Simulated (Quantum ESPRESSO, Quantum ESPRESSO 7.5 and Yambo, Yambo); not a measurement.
## PtSeS (1T monolayer (Janus)): G0W0 with Yambo, start to end

How does a plane-wave GW calculation on PtSeS (1T monolayer (Janus)) run from the first input to the gap?

Main program and level: Quantum ESPRESSO 7.5 and Yambo 5.3.0; PBE and many-body steps on it, plane waves.

## 1. Starting point

The cell holds 3 atoms: 1 Pt, 1 S and 1 Se. Cell: a = 3.660 Å, b = 3.660 Å, c = 15.000 Å, α = 90.0°, β = 90.0°, γ = 120.0°. Vacuum lies along c.

The structure was relaxed with PBE. The runs that relaxed it are not among those shown. Spin-orbit coupling is left out unless a step names it.

## 2. Ground state

This step: Quantum ESPRESSO 7.5; DFT, PBE, plane waves, norm-conserving pseudopotentials.

The ground-state density comes first.

File pw.in:

```
&control
  calculation = 'scf'
  prefix = 'x'
  outdir = 'o'
  pseudo_dir = 'pseudo'
/
&system
  ibrav = 0
  nat = 3
  ntyp = 3
  ecutwfc = 104.0
  nbnd = 29
  force_symmorphic = .true.
/
&electrons
  conv_thr = 1e-10
  electron_maxstep = 80
  mixing_beta = 0.5
/
ATOMIC_SPECIES
  Pt 195.08 Pt.upf
  S 32.06 S.upf
  Se 78.971 Se.upf
CELL_PARAMETERS angstrom
  3.6599957729 0.0000000003 0.0000000000
  -1.8299978867 3.1696493169 0.0000000000
  0.0000000000 0.0000000000 15.0000000000
ATOMIC_POSITIONS crystal
  Pt 0.0000000000 0.0000000000 0.5029060176
  S 0.3333333333 0.6666666667 0.5831882860
  Se 0.6666666667 0.3333333333 0.4139056965
K_POINTS automatic
  9 9 1 0 0 0
```

Command:

```console
> OMP_NUM_THREADS=1 mpirun -n 4 pw.x -nk 4 -in pw.in > pw.out
```

Log:

```text
Program PWSCF v.7.5 starts

     This program is part of the open-source Quantum ESPRESSO suite
     for quantum simulation of materials; please cite
         "P. Giannozzi et al., J. Phys.:Condens. Matter 21 395502 (2009);
         "P. Giannozzi et al., J. Phys.:Condens. Matter 29 465901 (2017);
         "P. Giannozzi et al., J. Chem. Phys. 152 154105 (2020);
     in publications or presentations arising from this work. More details at
     Message from routine setup:
     using ibrav=0 with symmetry is DISCOURAGED, use correct ibrav instead

     G-vector sticks info

     bravais-lattice index     =            0
     lattice parameter (alat)  =       6.9164  a.u.
     unit-cell volume          =    1174.3016 (a.u.)^3
     number of atoms/cell      =            3
     number of atomic types    =            3
     number of electrons       =        48.00
     number of Kohn-Sham states=           29
     kinetic-energy cutoff     =     104.0000  Ry
     charge density cutoff     =     416.0000  Ry
     scf convergence threshold =      1.0E-10
     mixing beta               =       0.5000
     number of iterations used =            8  plain     mixing
     Exchange-correlation= PBE
                           (   1   4   3   4   0   0   0)

     celldm(1)=   6.916390  celldm(2)=   0.000000  celldm(3)=   0.000000
     celldm(4)=   0.000000  celldm(5)=   0.000000  celldm(6)=   0.000000

     crystal axes: (cart. coord. in units of alat)
               a(1) = (   1.000000   0.000000   0.000000 )
               a(2) = (  -0.500000   0.866025   0.000000 )
               a(3) = (   0.000000   0.000000   4.098365 )

     reciprocal axes: (cart. coord. in units 2 pi/alat)
               b(1) = (  1.000000  0.577350 -0.000000 )
               b(2) = ( -0.000000  1.154701  0.000000 )
               b(3) = (  0.000000 -0.000000  0.244000 )
     Pseudo is Norm-conserving + core correction, Zval = 18.0
     Generated using ONCVPSP code by D. R. Hamann
     Using radial grid of 1374 points,  8 beta functions with:
     Pseudo is Norm-conserving + core correction, Zval =  6.0
     Generated using ONCVPSP code by D. R. Hamann
     Using radial grid of 1146 points,  6 beta functions with:
     Pseudo is Norm-conserving + core correction, Zval = 24.0
     Generated using ONCVPSP code by D. R. Hamann
     Using radial grid of 1214 points,  6 beta functions with:
     Pt               18.00   195.08000     Pt( 1.00)
     S                 6.00    32.06000     S ( 1.00)
     Se               24.00    78.97100     Se( 1.00)

      6 Sym. Ops. (no inversion) found

   Cartesian axes

     site n.     atom                  positions (alat units)
         1        Pt     tau(   1) = (   0.0000000   0.0000000   2.0610926  )
         2        S      tau(   2) = (  -0.0000000   0.5773503   2.3901187  )
         3        Se     tau(   3) = (   0.5000000   0.2886751   1.6963368  )

     number of k points=    12
                       cart. coord. in units 2pi/alat
        k(    1) = (   0.0000000   0.0000000   0.0000000), wk =   0.0246914
        k(    2) = (  -0.0000000   0.1283001   0.0000000), wk =   0.1481481
        k(    3) = (  -0.0000000   0.2566001   0.0000000), wk =   0.1481481
        k(    4) = (  -0.0000000   0.3849002   0.0000000), wk =   0.1481481
        k(    5) = (  -0.0000000   0.5132002   0.0000000), wk =   0.1481481
        k(    6) = (   0.1111111   0.1924501   0.0000000), wk =   0.1481481
        k(    7) = (   0.1111111   0.3207501   0.0000000), wk =   0.2962963
        k(    8) = (   0.1111111   0.4490502   0.0000000), wk =   0.2962963
        k(    9) = (   0.1111111   0.5773503   0.0000000), wk =   0.1481481
        k(   10) = (   0.2222222   0.3849002   0.0000000), wk =   0.1481481
        k(   11) = (   0.2222222   0.5132002   0.0000000), wk =   0.2962963
        k(   12) = (   0.3333333   0.5773503   0.0000000), wk =   0.0493827

     Dense  grid:   168305 G-vectors     FFT dimensions: (  45,  45, 192)

     Initial potential from superposition of free atoms

     starting charge      47.9997, renormalised to      48.0000
     Starting wfcs are   27 randomized atomic wfcs +    2 random wfcs

     per-process dynamical memory:   132.1 Mb

     Self-consistent Calculation

     iteration #  1     ecut=   104.00 Ry     beta= 0.50

     Threshold (ethr) on eigenvalues was too large:
     Diagonalizing with lowered threshold

     total energy              =    -959.67464597 Ry
     estimated scf accuracy    <       0.41997520 Ry

     iteration #  2     ecut=   104.00 Ry     beta= 0.50

     total energy              =    -959.71776794 Ry
     estimated scf accuracy    <       0.90398948 Ry

     iteration #  3     ecut=   104.00 Ry     beta= 0.50

     total energy              =    -959.84187915 Ry
     estimated scf accuracy    <       0.21210618 Ry

     iteration #  4     ecut=   104.00 Ry     beta= 0.50

     total energy              =    -959.86358489 Ry
     estimated scf accuracy    <       0.00585070 Ry

     iteration #  5     ecut=   104.00 Ry     beta= 0.50

     total energy              =    -959.86394522 Ry
     estimated scf accuracy    <       0.00083866 Ry

     iteration #  6     ecut=   104.00 Ry     beta= 0.50

     total energy              =    -959.86396539 Ry
     estimated scf accuracy    <       0.00008679 Ry

     iteration #  7     ecut=   104.00 Ry     beta= 0.50

     total energy              =    -959.86398101 Ry
     estimated scf accuracy    <       0.00000897 Ry

     iteration #  8     ecut=   104.00 Ry     beta= 0.50

     total energy              =    -959.86398216 Ry
     estimated scf accuracy    <       0.00000021 Ry

     iteration #  9     ecut=   104.00 Ry     beta= 0.50

     total energy              =    -959.86398224 Ry
     estimated scf accuracy    <       0.00000012 Ry

     iteration # 10     ecut=   104.00 Ry     beta= 0.50

     total energy              =    -959.86398224 Ry
     estimated scf accuracy    <       0.00000002 Ry

     iteration # 11     ecut=   104.00 Ry     beta= 0.50

     total energy              =    -959.86398225 Ry
     estimated scf accuracy    <          3.6E-10 Ry

     iteration # 12     ecut=   104.00 Ry     beta= 0.50

     End of self-consistent calculation

          k = 0.0000 0.0000 0.0000 ( 20985 PWs)   bands (ev):

  -207.8263-147.3163-147.3163-147.2687 -98.6766 -52.8239 -52.8239 -52.7372
   -47.4949 -47.4949 -47.4506 -47.4506 -47.4357 -14.0732 -12.0475  -5.3553
    -5.3553  -5.1435  -2.8999  -2.8999  -1.2127  -0.6274  -0.2335  -0.2335
     2.9644   2.9644   4.5881   5.4882   5.7737

          k =-0.0000 0.1283 0.0000 ( 21019 PWs)   bands (ev):

  -207.8263-147.3163-147.3163-147.2687 -98.6765 -52.8254 -52.8243 -52.7370
   -47.4949 -47.4948 -47.4507 -47.4506 -47.4356 -13.9357 -12.0661  -5.3704
    -5.2698  -4.9972  -3.1136  -3.0033  -1.6136  -0.5645  -0.2093  -0.1001
     2.2414   2.7793   4.9102   5.7434   6.1144

          k =-0.0000 0.2566 0.0000 ( 21039 PWs)   bands (ev):

  -207.8263-147.3163-147.3163-147.2687 -98.6765 -52.8293 -52.8253 -52.7366
   -47.4949 -47.4946 -47.4507 -47.4505 -47.4355 -13.5568 -12.1148  -5.3259
    -5.0645  -4.6787  -3.8161  -3.1499  -2.1299  -0.5190  -0.3756  -0.1529
     1.4437   2.5569   5.5639   5.9862   6.3681

          k =-0.0000 0.3849 0.0000 ( 21016 PWs)   bands (ev):

     [... further k-points ...]

     highest occupied, lowest unoccupied level (ev):    -0.0608    1.4437

!    total energy              =    -959.86398225 Ry
     estimated scf accuracy    <          4.6E-11 Ry

     The total energy is the sum of the following terms:
     one-electron contribution =   -2639.19267769 Ry
     hartree contribution      =    1285.40826728 Ry
     xc contribution           =    -111.49215158 Ry
     ewald contribution        =     505.41257974 Ry

     convergence has been achieved in  12 iterations

     XML data file, charge density, pseudopotentials, collected wavefunctions

=------------------------------------------------------------------------------=
   JOB DONE.
=------------------------------------------------------------------------------=
```

The job ended after 45 s (4 MPI ranks of Arm Neoverse V1, shared host; peak memory 0.85 GiB).

This step gave:

* total energy: -13059.6148 eV
* gap: 1.505 eV
* k of the valence top: 0.1111, 0.1111, 0
* k of the conduction bottom: 0, 0.2222, 0
* least direct gap: 1.597 eV

The gap is indirect, with the least direct gap 0.09 eV higher.

## 3. Bands along the symmetry lines

The cheap functional maps the bands first; the places of the edges decide which points the dearer methods must see.

File pw.in:

```
&control
  calculation = 'bands'
  prefix = 'x'
  outdir = 'o'
  pseudo_dir = 'pseudo'
/
&system
  ibrav = 0
  nat = 3
  ntyp = 3
  ecutwfc = 104.0
  nbnd = 30
  force_symmorphic = .true.
/
&electrons
  conv_thr = 1e-9
  electron_maxstep = 80
  diago_full_acc = .true.
  diago_thr_init = 5e-6
/
ATOMIC_SPECIES
  Pt 195.08 Pt.upf
  S 32.06 S.upf
  Se 78.971 Se.upf
CELL_PARAMETERS angstrom
  3.6599957729 0.0000000003 0.0000000000
  -1.8299978867 3.1696493169 0.0000000000
  0.0000000000 0.0000000000 15.0000000000
ATOMIC_POSITIONS crystal
  Pt 0.0000000000 0.0000000000 0.5029060176
  S 0.3333333333 0.6666666667 0.5831882860
  Se 0.6666666667 0.3333333333 0.4139056965
K_POINTS crystal
  25
  0.00000000 0.00000000 0.00000000 1
  0.06250000 0.00000000 0.00000000 1
  0.12500000 0.00000000 0.00000000 1
  0.18750000 0.00000000 0.00000000 1
  0.25000000 0.00000000 0.00000000 1
  0.31250000 0.00000000 0.00000000 1
  0.37500000 0.00000000 0.00000000 1
  0.43750000 0.00000000 0.00000000 1
  0.50000000 0.00000000 0.00000000 1
  0.47916667 0.04166667 0.00000000 1
  0.45833333 0.08333333 0.00000000 1
  0.43750000 0.12500000 0.00000000 1
  0.41666666 0.16666666 0.00000000 1
  0.39583333 0.20833333 0.00000000 1
  0.37500000 0.25000000 0.00000000 1
  0.35416666 0.29166666 0.00000000 1
  0.33333333 0.33333333 0.00000000 1
  0.29166666 0.29166666 0.00000000 1
  0.25000000 0.25000000 0.00000000 1
  0.20833333 0.20833333 0.00000000 1
  0.16666666 0.16666666 0.00000000 1
  0.12500000 0.12500000 0.00000000 1
  0.08333333 0.08333333 0.00000000 1
  0.04166667 0.04166667 0.00000000 1
  0.00000000 0.00000000 0.00000000 1
```

Log:

```text
[banner, memory and clock lines left out]
Program PWSCF v.7.5 starts

     Atomic positions and unit cell read from directory:
     o/x.save/

     Message from routine setup:
     using ibrav=0 with symmetry is DISCOURAGED, use correct ibrav instead

     G-vector sticks info

     bravais-lattice index     =            0
     lattice parameter (alat)  =       6.9164  a.u.
     unit-cell volume          =    1174.3016 (a.u.)^3
     number of atoms/cell      =            3
     number of atomic types    =            3
     number of electrons       =        48.00
     number of Kohn-Sham states=           30
     kinetic-energy cutoff     =     104.0000  Ry
     charge density cutoff     =     416.0000  Ry
     Exchange-correlation= PBE
                           (   1   4   3   4   0   0   0)

     celldm(1)=   6.916390  celldm(2)=   0.000000  celldm(3)=   0.000000
     celldm(4)=   0.000000  celldm(5)=   0.000000  celldm(6)=   0.000000

     crystal axes: (cart. coord. in units of alat)
               a(1) = (   1.000000   0.000000   0.000000 )
               a(2) = (  -0.500000   0.866025   0.000000 )
               a(3) = (   0.000000   0.000000   4.098365 )

     reciprocal axes: (cart. coord. in units 2 pi/alat)
               b(1) = (  1.000000  0.577350 -0.000000 )
               b(2) = ( -0.000000  1.154701  0.000000 )
               b(3) = (  0.000000 -0.000000  0.244000 )
     Pseudo is Norm-conserving + core correction, Zval = 18.0
     Generated using ONCVPSP code by D. R. Hamann
     Using radial grid of 1374 points,  8 beta functions with:
     Pseudo is Norm-conserving + core correction, Zval =  6.0
     Generated using ONCVPSP code by D. R. Hamann
     Using radial grid of 1146 points,  6 beta functions with:
     Pseudo is Norm-conserving + core correction, Zval = 24.0
     Generated using ONCVPSP code by D. R. Hamann
     Using radial grid of 1214 points,  6 beta functions with:
     Pt               18.00   195.08000     Pt( 1.00)
     S                 6.00    32.06000     S ( 1.00)
     Se               24.00    78.97100     Se( 1.00)

      6 Sym. Ops. (no inversion) found

   Cartesian axes

     site n.     atom                  positions (alat units)
         1        Pt     tau(   1) = (   0.0000000   0.0000000   2.0610926  )
         2        S      tau(   2) = (  -0.0000000   0.5773503   2.3901187  )
         3        Se     tau(   3) = (   0.5000000   0.2886751   1.6963368  )

     number of k points=    25
                       cart. coord. in units 2pi/alat
        k(    1) = (   0.0000000   0.0000000   0.0000000), wk =   0.0800000
        k(    2) = (   0.0625000   0.0360844   0.0000000), wk =   0.0800000
        k(    3) = (   0.1250000   0.0721688   0.0000000), wk =   0.0800000
[...]
[... 13 further rows ...]
        k(   24) = (   0.0416667   0.0721688   0.0000000), wk =   0.0800000
        k(   25) = (   0.0000000   0.0000000   0.0000000), wk =   0.0800000

     Dense  grid:   168305 G-vectors     FFT dimensions: (  45,  45, 192)

     The potential is recalculated from file :
     o/x.save/charge-density

     Starting wfcs are   27 randomized atomic wfcs +    3 random wfcs

     Band Structure Calculation

     End of band structure calculation

          k = 0.0000 0.0000 0.0000 ( 20985 PWs)   bands (ev):

  -207.8262-147.3163-147.3163-147.2687 -98.6767 -52.8239 -52.8239 -52.7373
   -47.4948 -47.4948 -47.4506 -47.4506 -47.4356 -14.0732 -12.0475  -5.3554
    -5.3554  -5.1435  -2.8999  -2.8999  -1.2127  -0.6274  -0.2335  -0.2335
     2.9644   2.9644   4.5881   5.4881   5.7735   5.8739

          k = 0.0625 0.0361 0.0000 ( 21063 PWs)   bands (ev):

  -207.8262-147.3163-147.3163-147.2687 -98.6766 -52.8244 -52.8241 -52.7372
   -47.4948 -47.4948 -47.4506 -47.4506 -47.4356 -14.0291 -12.0535  -5.3642
[...]
2.6884   2.8970   4.7007   5.5936   5.8864   6.0987

          k = 0.1250 0.0722 0.0000 ( 21033 PWs)   bands (ev):

  -207.8262-147.3163-147.3163-147.2687 -98.6766 -52.8259 -52.8245 -52.7371
[...]
2.1043   2.7424   4.9823   5.7934   6.1947   6.5433

[...]
k = 0.0417 0.0722 0.0000 ( 21073 PWs)   bands (ev):

  -207.8262-147.3163-147.3163-147.2687 -98.6766 -52.8246 -52.8241 -52.7372
[...]
2.6170   2.8664   4.7360   5.6206   5.9233   6.1712

          k = 0.0000 0.0000 0.0000 ( 20985 PWs)   bands (ev):

  -207.8262-147.3163-147.3163-147.2687 -98.6767 -52.8239 -52.8239 -52.7373
   -47.4948 -47.4948 -47.4506 -47.4506 -47.4356 -14.0732 -12.0475  -5.3554
    -5.3554  -5.1435  -2.8999  -2.8999  -1.2127  -0.6274  -0.2335  -0.2335
     2.9644   2.9644   4.5881   5.4881   5.7735   5.8739

     XML data file, pseudopotentials, collected wavefunctions
```

Wall time 26 s (4 MPI ranks); peak memory 0.65 GiB; 1.7 min of CPU time.

This step gave:

```yaml
gap: 1.502 eV
k_of_the_valence_top: 0.125, 0.125, 0
k_of_the_conduction_bottom: 0.25, 0, 0
least_direct_gap: 1.672 eV
```

The gap is 1.502 eV, −0.003 eV from the run before at this level.

Electronic bands along the path, in eV, zero at the top of the highest filled band:

```
  point  band 21  band 22  band 23  band 24  band 25  band 26  band 27  band 28
      Γ    -1.16    -0.57    -0.18    -0.18     3.02     3.02     4.64     5.54
halfway    -2.14    -0.60    -0.43    -0.17     1.50     2.60     5.71     5.97
      M    -2.26    -1.91    -1.88    -1.34     2.50     2.77     5.01     6.43
halfway    -2.42    -2.15    -1.26    -0.83     2.00     2.39     5.74     7.51
      K    -2.63    -2.12    -1.02    -0.76     1.66     2.14     6.35     8.38
halfway    -2.18    -0.88    -0.67    -0.02     1.83     1.94     6.13     6.55
      Γ    -1.16    -0.57    -0.18    -0.18     3.02     3.02     4.64     5.54
```

(Part 1 of 3 ends here.)

[Paths, hosts, dates, memory and timing lines, banners, echoed tables and standing remarks are left out of the program output.]

[Logs are printed without paths, hosts, clocks, repeated set-up lines and the standing remarks that a program may print on its own settings, such as how far it seeks lower states.]

[Runs of the session that timed out or met a known fault of the program may be left out.]

[Hosts, paths, dates, database ids (printed as entryN), source tags and the programs' standing remarks are cut or masked in the printed files.]
